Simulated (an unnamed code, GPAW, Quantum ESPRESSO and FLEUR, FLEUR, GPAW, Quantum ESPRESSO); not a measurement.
**Cross-check of the magnetic orders of FePt (Tetraferroplatinum)**

Wanted: the spread between the unnamed code, GPAW, Quantum ESPRESSO and FLEUR for the moments and order energies of FePt (Tetraferroplatinum).

Method: PBE, collinear spins, no spin–orbit coupling, Fermi–Dirac smearing of 0.05 eV, in the unnamed code, GPAW, Quantum ESPRESSO and FLEUR.

### 1. The starting structure

It takes space group P4/mmm (No. 123, tetragonal). The conventional cell has a = 2.724 Å, b = 2.724 Å, c = 3.720 Å, α = 90.00°, β = 90.00°, γ = 90.00°. Nearest to Fe lie 8 Pt at 2.68 Å and 4 Fe at 2.72 Å. Nearest to Pt lie 8 Fe at 2.68 Å and 4 Pt at 2.72 Å. Farther neighbours are not listed.

Structure file:

```cif
data_structure
_symmetry_space_group_name_H-M 'P 1'
_symmetry_Int_Tables_number 1
_cell_length_a 2.7235
_cell_length_b 2.7235
_cell_length_c 3.7200
_cell_angle_alpha 90.000
_cell_angle_beta 90.000
_cell_angle_gamma 90.000
_cell_volume 27.59
loop_
_atom_site_label
_atom_site_type_symbol
_atom_site_fract_x
_atom_site_fract_y
_atom_site_fract_z
_atom_site_occupancy
Fe1 Fe 0.00000 0.00000 0.00000 1
Pt2 Pt 0.50000 0.50000 0.50000 1
```

### 2. The unnamed code: the parallel start

Plane waves with its own PAW files (soft_1), which freeze the core. Its search for a lower state at the end was switched off for all its runs here.

File input.yaml:

```yaml
crystal:
  lattice:
    - [2.7235, 0.0, 0.0]
    - [0.0, 2.7235, 0.0]
    - [0.0, 0.0, 3.72]
  atoms:
    - { symbol: Fe, position: [0.0, 0.0, 0.0], spin: 2.8 }
    - { symbol: Pt, position: [0.5, 0.5, 0.5] }
magnetization:
  spin_polarized: true
kpoints:
  mp_grid: { grid: [12, 12, 12] }
hamiltonian:
  xc: pbe
  pseudopotentials: { kind: paw, paw: { folder: soft_1 } }
scf:
  occupations: { method: fermi_dirac, width: 0.05 }
  lower_state_search: "off"
checkpoint:
  write: ground.run
  compress: false
  write_wavefunctions: false
  write_every: 100000
```

Command:

```console
$ dft run input.yaml --threads 4 --pin off --max-ram 8192MiB --backend cpu --events-out ev --progress --plain --runs-dir out
```

Numbers of over 12 decimals in the logs are rounded to 6 here.

The log of the run:

```text
Engine: dft, aarch64-unknown-linux-gnu
Pseudopotentials: kind: paw
Pseudopotential: Fe, paw, valence charge 16, recommended cutoff 420 eV (normal), soft_1/Fe.paw
Pseudopotential: Pt, paw, valence charge 18, recommended cutoff 420 eV (normal), soft_1/Pt.paw
Functional definition: PBE
  parameter kappa = 0.804
  parameter beta = 0.066725
  exchange = pbe_x(kappa = kappa, mu = beta*pi^2/3)
  correlation = pbe_c(beta = beta)
Crystal: 2 atoms, lattice volume = 27.593 Å³
Basis set: ecut = 420 eV, 545 PW (Γ)
Bands: 23, of which v1, the nominal top of the filled ones, is band 17 counted from 1 (16 counted from 0)
Symmetry: 16 space group operations
Space group: P4/mmm (ITA 123), of the structure as read, at distance tolerance 3.0e-5 Å
Magnetic group: BNS 123.339 (UNI 999), of the structure as read, at distance tolerance 3.0e-5 Å
k-points: 196 of 1728
Non-local potential: Fe, projectors of the file, l = 0: 3, l = 1: 2, l = 2: 3, l = 3: 1
Non-local potential: Pt, projectors of the file, l = 0: 3, l = 1: 2, l = 2: 2, l = 3: 1
PAW form: soft (Blöchl's): semilocal exchange-correlation on the pseudo side does not see the compensation charge
PAW one-centre angular grid: Fe, 590 points (default); XC on 64 Gauss nodes
PAW one-centre angular grid: Pt, 590 points (default); XC on 64 Gauss nodes
Initial density: superposition of atomic densities (chi_scale 0.1, normalization cell)
Starting moments: Σ|m| = 2.8 μB on 1 of 2 sites
Initial wavefunctions: pseudopotential atomic-orbital guess
Functional: x = pbe(κ = 0.804, μ = 0.219515), c = pbe(β = 0.066725)
[...]
SCF iter  11: F=—  HF=-17005.653248 eV  |F-HF|=—  |Δ(HF+E_count)|=   3.94e-6  Δρ=5.29e-5 (↑3.65e-5 ↓5.29e-5)  dr2=1.16e-6  dr2_m=3.09e-7  M=3.307 μB ∫|m|=3.474 μB  β_m=0.63  ethr=5.57e-8  ⟨swp⟩=1.7  Hψ=12059  notcnv=0  defer=243
SCF iter  12: F=—  HF=-17005.653248 eV  |F-HF|=—  |Δ(HF+E_count)|=   3.08e-7  Δρ=2.29e-5 (↑1.21e-5 ↓2.29e-5)  dr2=1.45e-7  dr2_m=5.34e-8  M=3.307 μB ∫|m|=3.474 μB  β_m=0.73  ethr=3.41e-9  ⟨swp⟩=1.2  Hψ=9096  notcnv=0  defer=243
SCF iter  13: F=-17005.653248 eV  HF=-17005.653248 eV  |F-HF|=4.46e-9  |Δ(HF+E_count)|=   5.00e-8  Δρ=4.79e-6 (↑2.81e-6 ↓4.79e-6)  dr2=7.87e-9  dr2_m=2.24e-9  M=3.306 μB ∫|m|=3.474 μB  ethr=2.94e-10  ⟨swp⟩=2.1  Hψ=17279  notcnv=0
SCF 1 converged in 13 iterations: F = -17005.653248 eV  dr2 = 7.87e-9
[...]
SCF converged after 13 iterations
Magnetization: 3.3065 μB (18.6532 up, 15.3468 down)
Absolute magnetization: 3.4746 μB (∫|ρ↑−ρ↓|, with the PAW one-centre terms)
Spin contamination: 0.0858 ħ² per cell (⟨S²⟩ above its minimum at these occupations)
Per-site moments (μB) at R_I (Å): [(2.969226, 1.104416), (0.397981, 1.104416)]
Free energy (F): -17005.653248 eV
Harris-Foulkes:  -17005.653248 eV  (|F-HF|=4.46e-9)
Internal energy: -17005.641176 eV  (E = F + TS)
E sigma→0 (E₀):  -17005.647212 eV
Entropy (-TS):   -0.012073 eV (-6.036 meV/atom)
Fermi energy:    20.510223 eV
--- Per-component energies (eV) ---
  E_band       = -369.179821
  E_kinetic    = 923.893535
  E_local      = -3659.531829  (includes V_loc(G=0)·N_el)
  E_nonlocal   = 495.538086
  E_hartree    = 1463.902016
  E_xc         = -342.477733
  E_vxc        = -412.843792  (∫ρ·V_xc dr)
  E_paw        = -10866.790906  (= ΣΔE_a)
  E_vpaw       = -644.037084  (= ΣTr[D̂ρ^β])
  E_aug_tail   = 0.000095  (compensation charges beyond the density's cutoff)
  E_ewald      = -5020.174440
  E_smearing   = -0.012073  (= −TS)
  E_closure    = 0.000000  (closes the sum)
  Σ components = -17005.653248   (vs F -17005.653248, Δ=0.00e0)
```

Run time: 4.9 s. Hardware: 4 threads of Arm Neoverse V1, shared host; peak memory 0.44 GiB.

Site moment by atom:

```
atom  site moment (μB)
 Fe1              2.97
 Pt2              0.40
```

The run ends ferromagnetic, with a net moment of 3.31 μB a cell.

### 3. Parallel start in GPAW

Plane waves with the program's own PAW setups, which fix its choice of frozen core and projectors.

File order1.py:

```python
import json
import numpy as np
from ase import Atoms
from ase.parallel import paropen, parprint
from gpaw import GPAW

atoms = Atoms(['Fe', 'Pt'],
    cell=[[2.7235, 0.0, 0.0],
         [0.0, 2.7235, 0.0],
         [0.0, 0.0, 3.72]],
    scaled_positions=[[0.0, 0.0, 0.0],
         [0.5, 0.5, 0.5]],
    pbc=True,
    magmoms=[2.8, 0.0])
atoms.calc = GPAW(mode={'name': 'pw', 'ecut': 550},
    xc='PBE',
    kpts={'size': (12, 12, 12), 'gamma': True},
    occupations={'name': 'fermi-dirac', 'width': 0.05},
    convergence={'density': 1e-05, 'energy': 1e-05},
    maxiter=200,
    symmetry={'tolerance': 1e-4},
    txt='order1.txt')
e = atoms.get_potential_energy(force_consistent=True)
res = {'free_energy': e, 'energy_sigma0': atoms.get_potential_energy(), 'fermi_energy': atoms.calc.get_fermi_level()}
res['moments'] = atoms.get_magnetic_moments().tolist()
res['total'] = atoms.get_magnetic_moment()
parprint('site moments (muB):', np.round(res['moments'], 3))
parprint(f"total moment: {res['total']:.3f} muB")
parprint(f'free energy: {e:.6f} eV')
atoms.calc.write('order1.gpw')
with paropen('results.json', 'w') as f:
    json.dump(res, f)
```

Command:

```console
$ OMP_NUM_THREADS=1 mpirun -n 4 gpaw python order1.py > order1.log
```

The log of the run:

```text
site moments (muB): [2.91  0.384]
total moment: 3.307 muB
free energy: -15.909388 eV

--- order1.txt ---
Input parameters:
  mode=PW(ecut=550),
  convergence={'density': 1e-05, 'energy': 1e-05},
  kpts=MonkhorstPack(size=(12, 12, 12), gamma=True),
  maxiter=200,
  occupations=Occupations(name='fermi-dirac', width=0.05),
  symmetry=Symmetry(tolerance=0.0001),
  xc=XC(name='PBE')

Diagonalizing LCAO Hamiltonian
Converting LCAO to pw mode
   .------.
  /|      |
 * |      |
 | |      |
 | | Pt   |
 | .------.
 |/      /
 Fe-----*

Atoms  # Å, Bohr magnetons
|   | symbol |        x |        y |        z |    initial magnetic moments |
|---|--------|----------|----------|----------|-----------------------------|
| 0 |     Fe | 0.000000 | 0.000000 | 0.000000 | ( 0.0000,  0.0000,  2.8000) |
| 1 |     Pt | 1.361750 | 1.361750 | 1.860000 | ( 0.0000,  0.0000,  0.0000) |

Number of symmetries: 16

BZ-sampling:
  Number of BZ points: 1728
  Number of IBZ points: 196

  Monkhorst-Pack size: [12, 12, 12]
  Monkhorst-Pack shift: [0.041667, 0.041667, 0.041667]

Plane wave coefficients: 828
Cutoff: 550.0 eV

Spin-components: 2 (collinear spins)
Bands:           21
Projectors:      12
Spin-degeneracy: 1
Datatype:        complex128

Parallelization:
  kpt:    4
  domain: 1
  band:   1

Density:
  Valence electrons: 24.0
  Components: 2
  Grid points: [15 15 21]
  Charge: 0.0  # |e|

Potential:
  Grid points: [15 15 21]

[... setups left out ...]
Reference energy: -534994.817367  # eV

convergence criteria:
- Maximum integral of absolute [dens]ity change: 1e-05 electrons / valence electron
[...]
|iter:  12|  -15.903375c| -6.63 | -3.61 |  +3.3071|
|iter:  13|  -15.903376c| -7.66c| -4.26 |  +3.3072|
|iter:  14|  -15.903376c| -8.08c| -4.83 |  +3.3073|
|iter:  15|  -15.903376c| -8.67c| -5.42c|  +3.3073|

Converged in 15 steps
Energy contributions relative to reference atoms: (reference = -534994.817367)

Energy contributions:
  Kinetic:           5.142628
  Coulomb:          -5.553173
  Zero:             -0.452836
  External:          0.000000
  Xc:              -15.033983
  Entropy:          -0.012023
  Spinorbit:         0.000000
  ----------------------------
  Free energy:     -15.909388
  Extrapolated:    -15.903376

dipole moment: (-6.632407, -6.632407, -9.059135)  # |e|*Ang

Total magnetic moment: (0.000000, 0.000000, 3.307280)

Local magnetic moments
|        x |        y |        z |
|----------|----------|----------|
| 0.000000 | 0.000000 | 2.909846 |  # Fe   0
| 0.000000 | 0.000000 | 0.383997 |  # Pt   1

Fermi level: 10.966
Eigenvalues  # (at kpt = [-0.000, -0.000, -0.000])
| band index |      eig [eV] | occ [0-1] |      eig [eV] | occ [0-1] |
|------------|---------------|-----------|---------------|-----------|
|          0 |       -42.013 |     1.000 |       -41.698 |     1.000 |
|        ... |               |           |               |           |
|          4 |         4.616 |     1.000 |         5.196 |     1.000 |
|          5 |         4.816 |     1.000 |         5.216 |     1.000 |
|          6 |         7.517 |     1.000 |         8.598 |     1.000 |
|          7 |         7.517 |     1.000 |         8.598 |     1.000 |
[...]
|         17 |        22.658 |     0.000 |        22.963 |     0.000 |
|         18 |        29.680 |     0.000 |        30.383 |     0.000 |
|         19 |        30.447 |     0.000 |        31.032 |     0.000 |
|         20 |        32.864 |     0.000 |        32.958 |     0.000 |

No gap
No difference between direct/indirect transitions
```

Spin moment in the augmentation sphere by atom:

```
atom  spin moment in the augmentation sphere (μB)
 Fe1                                         2.91
 Pt2                                         0.38
```

The run ends ferromagnetic, with a net moment of 3.31 μB a cell, as in the unnamed code.

### 4. Parallel start in Quantum ESPRESSO

Plane waves with published pseudopotentials, named in the input.

File pw.in:

```
&CONTROL
  calculation = 'scf'
  prefix = 'pwscf'
  outdir = './tmp'
  pseudo_dir = './pseudo'
  disk_io = 'nowf'
/
&SYSTEM
  ibrav = 0
  celldm(1) = 8
  nat = 2
  ntyp = 2
  ecutwfc = 40
  ecutrho = 280
  nbnd = 24
  occupations = 'smearing'
  smearing = 'fd'
  degauss = 0.00367493
  nspin = 2
  starting_magnetization(1) = 0.175
  starting_magnetization(2) = 0
/
&ELECTRONS
  conv_thr = 4d-09
  electron_maxstep = 150
  mixing_beta = 0.3
/
ATOMIC_SPECIES
Fe     55.8450 fe_pbe_v1.5.uspp.F.UPF
Pt    195.0840 pt_pbe_v1.4.uspp.F.UPF
CELL_PARAMETERS alat
   0.6433336375523    0.0000000000000    0.0000000000000
   0.0000000000000    0.6433336375523    0.0000000000000
   0.0000000000000    0.0000000000000    0.8787226479510
ATOMIC_POSITIONS crystal
Fe      0.0000000000    0.0000000000    0.0000000000
Pt      0.5000000000    0.5000000000    0.5000000000
K_POINTS automatic
12 12 12 0 0 0
```

Command:

```console
$ OMP_NUM_THREADS=1 mpirun -n 4 pw.x -nk 4 -in pw.in > pw.out
```

The log of the run:

```text
Program PWSCF v.7.5 starts
     [... lines left out ...]
     number of atoms/cell      =            2
     [... lines left out ...]
     number of electrons       =        32.00
     number of Kohn-Sham states=           24
     kinetic-energy cutoff     =      40.0000  Ry
     charge density cutoff     =     280.0000  Ry
     scf convergence threshold =      4.0E-09
     [... lines left out ...]
     16 Sym. Ops., with inversion, found
     [... lines left out ...]
     number of k points=   196  Fermi-Dirac smearing, width (Ry)=  0.0037
     [... lines left out ...]
     iteration # 14     ecut=    40.00 Ry     beta= 0.30
     [... lines left out ...]
     Magnetic moment per site  (integrated on atomic sphere of radius R)
     atom   1 (R=0.261)  charge= 14.7166  magn=  3.0056
     atom   2 (R=0.261)  charge= 13.8026  magn=  0.3989
     [... lines left out ...]
     the Fermi energy is    20.0055 ev
!    total energy              =    -461.07795065 Ry
     estimated scf accuracy    <          2.3E-09 Ry
     smearing contrib. (-TS)   =      -0.00089244 Ry
     [... lines left out ...]
     total magnetization       =     3.34 Bohr mag/cell
     absolute magnetization    =     3.52 Bohr mag/cell
     convergence has been achieved in  14 iterations
   JOB DONE.
```

Spin moment in the atom's sphere by atom:

```
atom  spin moment in the atom's sphere (μB)
 Fe1                                   3.01
 Pt2                                   0.40
```

The run ends ferromagnetic, with a net moment of 3.34 μB a cell, +0.033 μB from the unnamed code.

(Continued in part 2 of 2.)

[Logs and program files are shortened in this print: banners, set-up blocks, solver, clock and traceback lines can be left out without a mark of their own.]

[Logs are printed without paths, hosts, clocks, repeated set-up lines and the standing remarks that a program may print on its own settings, such as how far it seeks lower states.]

[Hosts, paths, dates, database ids (printed as entryN), source tags and the programs' standing remarks are cut or masked in the printed files.]

[Where a cell is said to come from a database of computed structures, the database is the Materials Project.]
